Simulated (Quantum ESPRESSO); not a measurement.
# The (001) face of hcp Ti (7-atom slab): surface electronic structure, part 4 of 4

Aim: the bands that angle-resolved photoemission would see on the (001) face of hcp Ti (7-atom slab), and the vacuum level.

Quantum ESPRESSO 7.5; DFT, PBEsol, plane waves, ultrasoft GBRV pseudopotentials, scalar-relativistic.

So far, work function, upper face (eV): step 4 (planar potential and vacuum level) 4.47.

### 5. Bands by layer (continued)

A(k,E), middle over k along the path and E. Zero: Fermi level.

Ten even steps from '_' (0.0 eV⁻¹) to '@' (7.7 eV⁻¹), each cell a mean:
```
____________________________________________________________
____________________________________________________________
____________________________________________________________
____________________________________________________________
____________________________________________......__________
________..::::--==--==++++++==----------==++====--::..______
----------====----==++******++==--::--::::......::--==------
==----::......--==::::..__..::::----::..____________..----==
....::----====--::..__________..::::::------========----....
@@**==------::..____________________....::..........::--##@@
::++++--::......__________________....::::::......::--====::
______::....____....__________......__....::----====--..____
________....________..........________....--::::::__________
__________..____..____________________....__________________
____________..________________________..____________________
______________..____________________..______________________
________________..______________....________________________
__________________..__________..____________________________
____________________..........______________________________
____________________________________________________________
____________________________________________________________
____________________________________________________________
```
Columns: k along the path (Å⁻¹) from 0 to 3.36; rows upwards: E (eV) from -7.7 to 3.7.

Peaks of A(k,E) at the labelled points: for each region the eleven nearest the zero at most, each over 6 % of that point's highest, and the highest may be left out; weight and spread sum the levels within three half widths or 0.3 eV, so near peaks share levels. Peaks of the spectral function, the first 40 of 88 rows:

| point | weight on | E (eV) | A (1/eV) | weight near the peak | rms spread of levels (eV) |
| --- | --- | --- | --- | --- | --- |
| K | total | -1.68 | 12.07 | 4 | 0.128 |
| K | total | -1.34 | 25.61 | 9 | 0.092 |
| K | total | -1.24 | 25.52 | 9 | 0.092 |
| K | total | -0.78 | 11.07 | 2 | 0.024 |
| K | total | -0.16 | 9.007 | 6 | 0.113 |
| K | total | -0.04 | 15.28 | 7 | 0.117 |
| K | total | 0.12 | 24.64 | 9 | 0.161 |
| K | total | 0.34 | 13.74 | 6 | 0.097 |
| K | top | -1.68 | 4.707 | 1.285 | 0.123 |
| K | top | -1.36 | 6.448 | 1.846 | 0.086 |
| K | top | -1.24 | 4.24 | 1.846 | 0.086 |
| K | top | -0.78 | 4.463 | 0.835 | 0.024 |
| K | top | -0.04 | 4.34 | 2.111 | 0.104 |
| K | top | 0.12 | 8.763 | 2.951 | 0.152 |
| K | top | 0.34 | 5.585 | 2.22 | 0.1 |
| K | middle | -1.7 | 2.673 | 1.358 | 0.119 |
| K | middle | -1.34 | 12.03 | 5.054 | 0.094 |
| K | middle | -1.24 | 16.37 | 5.054 | 0.094 |
| K | middle | -0.78 | 2.077 | 0.32 | 0.024 |
| K | middle | -0.18 | 4.952 | 2.097 | 0.111 |
| K | middle | -0.04 | 6.215 | 2.668 | 0.127 |
| K | middle | 0.12 | 6.874 | 2.972 | 0.157 |
| K | middle | 0.34 | 2.454 | 1.506 | 0.085 |
| Γ | total | -6.04 | 6.4 | 1 | 0 |
| Γ | total | -5.64 | 6.442 | 1 | 0 |
| Γ | total | -5 | 6.247 | 1 | 0 |
| Γ | total | -4.2 | 6.372 | 1 | 0 |
| Γ | total | -3.48 | 6.508 | 1 | 0 |
| Γ | total | -2.98 | 6.671 | 2 | 0.122 |
| Γ | total | -2.74 | 6.535 | 2 | 0.122 |
| Γ | total | -0.18 | 9.845 | 2 | 0.03 |
| Γ | total | 0.2 | 8.242 | 2 | 0.063 |
| Γ | total | 0.34 | 9.364 | 8 | 0.139 |
| Γ | total | 0.6 | 38.42 | 12 | 0.114 |
| Γ | top | -6.04 | 1.024 | 0.156 | 0 |
| Γ | top | -5.64 | 2.246 | 0.352 | 0 |
| Γ | top | -5 | 2.038 | 0.327 | 0 |
| Γ | top | -4.2 | 1.697 | 0.266 | 0 |
| Γ | top | -3.48 | 2.124 | 0.327 | 0 |
| Γ | top | -2.98 | 2.436 | 0.552 | 0.114 |

States with weight above 0.08 nearest the zero at K of the zone, within the window kept, -6.0 to 1.3 eV (levels that the program groups as degenerate share a row):

| E (eV) | weight, total | weight, top | weight, middle |
| --- | --- | --- | --- |
| -0.76 | 1.00 | 0.41 | 0.17 |
| -0.17 | 1.00 | 0.18 | 0.64 |
| -0.06 | 1.00 | 0.28 | 0.41 |
| -0.04 | 1.00 | 0.27 | 0.42 |
| 0.11 | 1.00 | 0.18 | 0.63 |
| 0.12 | 1.00 | 0.49 | 0.02 |
| 0.12 | 1.00 | 0.49 | 0.02 |
| 0.16 | 1.00 | 0.23 | 0.53 |
| 0.32 | 1.00 | 0.45 | 0.10 |
| 0.34 | 1.00 | 0.39 | 0.20 |

States with weight above 0.08 nearest the zero at Γ of the zone, within the window kept, -6.0 to 1.3 eV (levels that the program groups as degenerate share a row):

| E (eV) | weight, total | weight, top | weight, middle |
| --- | --- | --- | --- |
| -0.21 | 1.00 | 0.41 | 0.13 |
| -0.15 | 1.00 | 0.46 | 0.06 |
| 0.21 | 1.00 | 0.04 | 0.90 |
| 0.33 | 1.00 | 0.21 | 0.52 |
| 0.55 | 2.00 | 0.68 | 0.61 |
| 0.59 | 2.00 | 0.73 | 0.50 |
| 0.60 | 2.00 | 0.70 | 0.58 |
| 0.66 | 2.00 | 0.67 | 0.64 |
| 0.72 | 1.00 | 0.28 | 0.30 |
| 0.75 | 1.00 | 0.18 | 0.55 |

States with weight above 0.08 nearest the zero at M of the zone, within the window kept, -6.0 to 1.3 eV (levels that the program groups as degenerate share a row):

| E (eV) | weight, total | weight, top | weight, middle |
| --- | --- | --- | --- |
| -1.05 | 1.00 | 0.36 | 0.23 |
| -0.91 | 1.00 | 0.07 | 0.84 |
| -0.81 | 1.00 | 0.12 | 0.71 |
| -0.72 | 1.00 | 0.26 | 0.37 |
| 0.30 | 1.00 | 0.41 | 0.14 |
| 0.41 | 1.00 | 0.42 | 0.13 |
| 0.47 | 1.00 | 0.24 | 0.47 |
| 0.62 | 1.00 | 0.40 | 0.15 |
| 1.01 | 1.00 | 0.10 | 0.78 |
| 1.06 | 1.00 | 0.25 | 0.49 |

### 6. Outcome

- work function: 4.47 eV
- states held at the top: 0.12 eV at K (49 % on each face); 0.12 eV at K (49 % on each face); -0.15 eV at Γ (46 % on each face)

**Reading.** The Fermi level of the (001) face of hcp Ti (7-atom slab) lies 4.47 eV below the vacuum. 3 levels of weight over 0.3 between −3.0 and 3.0 eV at the labelled points keep to the outer layers (over 36 % in the top region, under 6 % in the middle), as surface states do (in so thin a slab a quantum-well level with a node in the middle can look the same); of these the nearest to the zero is at 0.12 eV (K), an empty state that only inverse or two-photon photoemission would see. Small or evenly spaced maxima in the DOS and spectra can be ripples of the k-mesh or the slab's few quantum-well levels. The slab's own atoms span 13.5 Å, so bulk bands appear as a few quantum-well levels, and states of the two faces can mix.

Measured cost of this study's runs, whether or not they are used above (PBEsol, Ti, 7 atoms, cutoff 544.2 eV), on shared hosts:

| program | run | k-mesh | hardware | wall time |
| --- | --- | --- | --- | --- |
| Quantum ESPRESSO's pw.x | relaxation of atoms | 12×12×1 | 4 MPI ranks of Arm Neoverse V1 | 21 min |
| Quantum ESPRESSO's pw.x | SCF | 18×18×1 | 4 MPI ranks of Arm Neoverse V1 | 2.9 min |
| Quantum ESPRESSO's pp.x and average.x | post-processing | 18×18×1 | 1 thread of Arm Neoverse V1 | 1.6 s |
| Quantum ESPRESSO's pw.x | bands at fixed density | – | 4 MPI ranks of Arm Neoverse V1 | 1.8 min |

Each time is that of one step. Some steps read the files of earlier runs, which need not all be listed here.

[Logs are printed without paths, hosts, clocks, repeated set-up lines and the standing remarks that a program may print on its own settings, such as how far it seeks lower states.]

[Hosts, paths, dates, database ids (printed as entryN), source tags and the programs' standing remarks are cut or masked in the printed files.]

[Maps of the electrostatic potential energy from the unnamed code leave out the sawtooth potential of an applied field or a dipole correction, so their vacuum need not be flat; work functions include it.]
